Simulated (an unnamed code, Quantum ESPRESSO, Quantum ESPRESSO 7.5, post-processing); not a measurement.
**Ballistic transmission: Rh chain with one Pt atom in line**

Aim: the zero-bias transmission with pwcond for this junction: Rh chain with one Pt atom in line.

Program: Quantum ESPRESSO 7.5. Level of theory: plane-wave DFT, PBE, GBRV ultrasoft pseudopotentials (cross-check by the unnamed code with PAW datasets). Results are calculated unless marked as measured.

Most raw output is cut from this account.

## (1) The structure

The cell holds 15 atoms: 14 Rh and 1 Pt. Its edges and angles: a = 7.500 Å, b = 7.500 Å, c = 34.600 Å, α = 90.0°, β = 90.0°, γ = 90.0°. Regions: left lead, 7 atoms (7 Rh); channel, 1 atom (1 Pt); right lead, 7 atoms (7 Rh). Vacuum lies along a and b. The structure is stacked along c, and the current runs across the ab planes.

## (2) Ground state

One periodic cell holds a stretch of lead, the junction and more lead; the atoms stay as built.

scf.in

```
&control
  prefix = 'scf'
  outdir = './out'
  pseudo_dir = './pseudo'
  calculation = 'scf'
  tprnfor = .true.
/
&system
  ibrav = 0
  nat = 15
  ntyp = 2
  ecutwfc = 34
  ecutrho = 170
  occupations = 'smearing'
  smearing = 'mv'
  degauss = 0.01
/
&electrons
  conv_thr = 1e-07
  mixing_beta = 0.25
  electron_maxstep = 120
  mixing_mode = 'local-TF'
/
ATOMIC_SPECIES
  Rh  102.9055  rh_pbe_v1.4.uspp.F.UPF
  Pt  195.0840  pt_pbe_v1.4.uspp.F.UPF
CELL_PARAMETERS angstrom
  7.50000000000000 0.00000000000000 0.00000000000000
  0.00000000000000 7.50000000000000 0.00000000000000
  0.00000000000000 0.00000000000000 34.59999999999999
ATOMIC_POSITIONS crystal
  Rh  0.500000000000 0.500000000000 0.000000000000
  Rh  0.500000000000 0.500000000000 0.066473988439
  Rh  0.500000000000 0.500000000000 0.132947976879
  Rh  0.500000000000 0.500000000000 0.199421965318
  Rh  0.500000000000 0.500000000000 0.265895953757
  Rh  0.500000000000 0.500000000000 0.332369942197
  Rh  0.500000000000 0.500000000000 0.398843930636
  Pt  0.500000000000 0.500000000000 0.466763005780
  Rh  0.500000000000 0.500000000000 0.534682080925
  Rh  0.500000000000 0.500000000000 0.601156069364
  Rh  0.500000000000 0.500000000000 0.667630057803
  Rh  0.500000000000 0.500000000000 0.734104046243
  Rh  0.500000000000 0.500000000000 0.800578034682
  Rh  0.500000000000 0.500000000000 0.867052023121
  Rh  0.500000000000 0.500000000000 0.933526011561
K_POINTS automatic
  1 1 3 0 0 0
```

On the command line:

```sh
$ OMP_NUM_THREADS=1 mpirun -n 4 pw.x -nk 1 -in scf.in > scf.out
```

Hardware: 4 MPI ranks of Arm Neoverse V2, shared host.

Numbers from this step:

* free energy: -35425.2835 eV
* Fermi energy: -2.555 eV

The run needed 27 iterations to bring the estimated error under 1e-07 Ry; the largest force on any atom, held or free, is 0.53 eV/Å.

## (3) The open system

prefixt takes both regions from one run: the lead from 0 to bdl, the scattering region from bdl to bds (units of alat). ikind = 1 puts the same lead on both sides. The program's T_tot counts both spins in a run without spin; the tables below give T per spin.

cond.in

```
&inputcond
  outdir = './out'
  prefixt = 'scf'
  tran_file = 'cond.dat'
  bdl = 0.6133333333
  bds = 4.6133333333
  ikind = 1
  ewind = 4.0
  epsproj = 1e-05
  nz1 = 7
  energy0 = 2.0
  denergy = -0.1
/
1
  0.00000000 0.00000000 1.00000000
41
```

On the command line:

```sh
$ OMP_NUM_THREADS=1 mpirun -n 4 pwcond.x -in cond.in > cond.out
```

Hardware: 4 MPI ranks.

This step gave:

* lead channels at the Fermi level, one spin: 4
* transmission at the Fermi level, one spin: 3.538
* conductance: 3.538 G₀

Per spin. Table of open channels by energy, zero at the Fermi level:

```csv
energy (eV),open channels
-2.00,3
-1.90,3
-1.70,3
-1.60,3
-1.40,3
-1.30,3
-1.20,3
-1.00,5
-0.90,5
-0.80,6
-0.60,6
-0.50,6
-0.30,6
-0.20,6
-0.10,6
0.00,4
0.10,4
0.20,4
0.30,4
0.50,4
0.60,4
0.80,4
0.90,4
1.00,3
1.20,1
1.30,1
1.40,1
1.60,1
1.70,1
1.90,1
2.00,1
```

Per spin. Transmission against energy, zero at the Fermi level:

```csv
energy (eV),transmission
-2.00,2.75
-1.80,1.94
-1.60,2.86
-1.40,2.87
-1.20,2.88
-1.00,3.41
-0.90,3.55
-0.70,3.88
-0.50,4.38
-0.30,4.23
-0.10,4.97
0.00,3.54
0.10,3.55
0.30,3.50
0.50,3.43
0.70,2.76
0.80,3.34
0.90,3.20
1.00,2.77
1.20,0.889
1.40,0.904
1.60,0.922
1.80,0.939
2.00,0.955
```

The run is unpolarised; a magnetic state was not tried, may lie lower and would change T.

At no point does T exceed the number of channels. That doesn't clear the run: at some energies its lead has fewer channels than the second code's.

## (4) Transmission with pwcond.x, with ewind = 1.0

How much does a setting matter? One run is repeated with a change.

cond.w.in is the input of step 3 with these lines changed:

```diff
@@ -3,3 +3,3 @@
   prefixt = 'scf'
-  tran_file = 'cond.dat'
+  tran_file = 'cond.w.dat'
   bdl = 0.6133333333
@@ -7,3 +7,3 @@
   ikind = 1
-  ewind = 4.0
+  ewind = 1.0
   epsproj = 1e-05
```

On the command line:

```sh
$ OMP_NUM_THREADS=1 mpirun -n 4 pwcond.x -in cond.w.in > cond.w.out
```

Hardware: 4 MPI ranks.

The changed values were drawn from a wide range, not chosen for quality; the comparison shows what they did here together.

Beside the run it was changed from:

```csv
quantity,this run,unchanged run,difference
"transmission at the Fermi level, one spin",3.537,3.538,-2.6e-4
"lead channels at the Fermi level, one spin",4,4,0
```

Over all energies T moves by up to 0.028, at -1.8 eV.

The physical values in this table stay within 0.05 %.

## (5) Cross-check with the unnamed code

A second code with its own PAW datasets, on the same atoms.

Level of this step: plane-wave DFT, PBE, unnamed-code PAW (unnamed code).

input.yaml

```yaml
crystal:
  lattice:
    - [7.5, 0.0, 0.0]
    - [0.0, 7.5, 0.0]
    - [0.0, 0.0, 34.6]
  atoms:
    - { symbol: Rh, position: [0.5, 0.5, 0.0] }
    - { symbol: Rh, position: [0.5, 0.5, 0.0664739884] }
    - { symbol: Rh, position: [0.5, 0.5, 0.1329479769] }
    - { symbol: Rh, position: [0.5, 0.5, 0.1994219653] }
    - { symbol: Rh, position: [0.5, 0.5, 0.2658959538] }
    - { symbol: Rh, position: [0.5, 0.5, 0.3323699422] }
    - { symbol: Rh, position: [0.5, 0.5, 0.3988439306] }
    - { symbol: Pt, position: [0.5, 0.5, 0.4667630058] }
    - { symbol: Rh, position: [0.5, 0.5, 0.5346820809] }
    - { symbol: Rh, position: [0.5, 0.5, 0.6011560694] }
    - { symbol: Rh, position: [0.5, 0.5, 0.6676300578] }
    - { symbol: Rh, position: [0.5, 0.5, 0.7341040462] }
    - { symbol: Rh, position: [0.5, 0.5, 0.8005780347] }
    - { symbol: Rh, position: [0.5, 0.5, 0.8670520231] }
    - { symbol: Rh, position: [0.5, 0.5, 0.9335260116] }
kpoints:
  mp_grid: { grid: [1, 1, 4] }
hamiltonian:
  xc: pbe
scf:
  occupations: { method: fermi_dirac, width: 0.1 }
  convergence: { dr2_threshold: 1.0e-08 }
output:
  transmission:
    leads: [[0, 1]]
    e_range: [-2.0, 2.0]
    de: 0.05
    kmesh: [1, 1]
    reduced_basis: true
  write_potential: true
  write_density: true
  volumetric_format: npy
```

On the command line:

```sh
$ dft run input.yaml --threads 4 --pin off --max-ram 8192MiB --backend cpu --events-out ev --progress --plain --runs-dir out
```

Elapsed: 65 s, on 4 threads; peak memory 3.9 GiB; 4 min of CPU time.

Read from the output:

- free energy: -102116.1916 eV
- energy at zero smearing: -102115.4891 eV
- smearing term TS: 1.405 eV
- Fermi energy: -2.412 eV
- symmetry operations: 16
- transmission at the Fermi level, one spin: 3.518
- step of the lead's Hamiltonian over a period: 11.3 meV

Per spin. Table of transmission by energy, zero at the Fermi level:

```csv
energy (eV),transmission
-2.000,2.86
-1.800,2.86
-1.600,2.86
-1.400,2.88
-1.200,3.32
-1.000,3.80
-0.800,4.04
-0.600,4.38
-0.400,4.48
-0.300,4.67
-0.200,4.47
0.000,3.52
0.200,3.51
0.400,3.46
0.600,3.39
0.800,3.29
1.000,2.75
1.200,0.902
1.400,0.915
1.600,0.930
1.800,0.945
2.000,0.959
```

Per spin. Table of open channels by energy, zero at the Fermi level:

```csv
energy (eV),open channels
-2.00,3
-1.90,3
-1.80,3
-1.70,3
-1.55,3
-1.45,3
-1.35,3
-1.25,3
-1.15,5
-1.05,5
-0.90,5
-0.80,6
-0.70,6
-0.60,6
-0.50,6
-0.40,6
-0.25,6
-0.15,6
-0.05,4
0.00,4
0.05,4
0.15,4
0.25,4
0.40,4
0.50,4
0.60,4
0.70,4
0.80,4
0.90,4
1.05,3
1.15,3
1.25,1
1.35,1
1.45,1
1.55,1
1.70,1
1.80,1
1.90,1
2.00,1
```

The unnamed code finds T = 3.52 against pwcond's 3.54.

## (6) All levels side by side

All levels:

```csv
step,T at the Fermi level (per spin),conductance (G0),r.m.s. T(E) from the first,CPU time of the step (s),peak memory (GiB)
unnamed code,3.518,-,0,242.6,3.937
pwcond,3.538,3.538,0.3145,-,-
"pwcond, changed setting",3.537,3.537,0.317,-,-
```

Per spin. Transmission against energy, zero at the Fermi level:

```csv
energy (eV),unnamed code,pwcond,"pwcond, changed setting"
-2.00,2.86,2.75,2.76
-1.90,2.86,2.81,2.81
-1.70,2.86,2.86,2.86
-1.60,2.86,2.86,2.86
-1.40,2.88,2.87,2.87
-1.30,2.88,2.88,2.88
-1.20,3.32,2.88,2.88
-1.00,3.80,3.41,3.40
-0.90,4.01,3.55,3.53
-0.80,4.04,4.06,4.05
-0.60,4.38,4.02,4.01
-0.50,4.51,4.38,4.37
-0.30,4.67,4.23,4.22
-0.20,4.47,4.63,4.61
-0.10,3.70,4.97,4.96
0.00,3.52,3.54,3.54
0.10,3.52,3.55,3.55
0.20,3.51,3.54,3.54
0.30,3.49,3.50,3.50
0.50,3.43,3.43,3.43
0.60,3.39,3.39,3.39
0.80,3.29,3.34,3.34
0.90,3.15,3.20,3.20
1.00,2.75,2.77,2.77
1.20,0.902,0.889,0.890
1.30,0.908,0.896,0.896
1.40,0.915,0.904,0.904
1.60,0.930,0.922,0.922
1.70,0.938,0.931,0.931
1.90,0.952,0.947,0.947
2.00,0.959,0.955,0.955
```

## (7) The arithmetic

G = 3.54 × 77.48 µS = 274 µS a cell, a resistance of 3.65 kΩ.

## (8) Results

| Quantity | Value |
| --- | --- |
| conductance from T at the Fermi level, a cell (G₀ = 2e²/h) | 3.54 G₀ |
| lead channels per spin | 4.00 |
| the same conductance by the unnamed code | 3.52 G₀ |

What this shows: The junction conducts 3.54 G₀ a cell at the Fermi level (PBE, GBRV ultrasoft). At the Fermi level the junction passes 88 % of what the leads offer. At the Fermi level pwcond and the unnamed code differ by 0.56 %, a close match. Over -2 to 2 eV, T lies between 0.89 and 5.0 per spin. pwcond's lead, cut out of the junction cell, has fewer channels than the unnamed code's near 0.7 eV, so its T is in doubt there. The geometry is as built, not relaxed, and the leads are short. The chain ran without spin polarisation; chains of d metals can be magnetic. Spin-orbit coupling is left out; depending on the atoms that carry the levels of interest, it can split and shift them by tenths of an eV to an eV or more.

[Logs are printed without paths, hosts, clocks, repeated set-up lines and the standing remarks that a program may print on its own settings, such as how far it seeks lower states.]

[Hosts, paths, dates, database ids (printed as entryN), source tags and the programs' standing remarks are cut or masked in the printed files.]

[Maps of the electrostatic potential energy from the unnamed code leave out the sawtooth potential of an applied field or a dipole correction, so their vacuum need not be flat; planar profiles and work functions include it.]
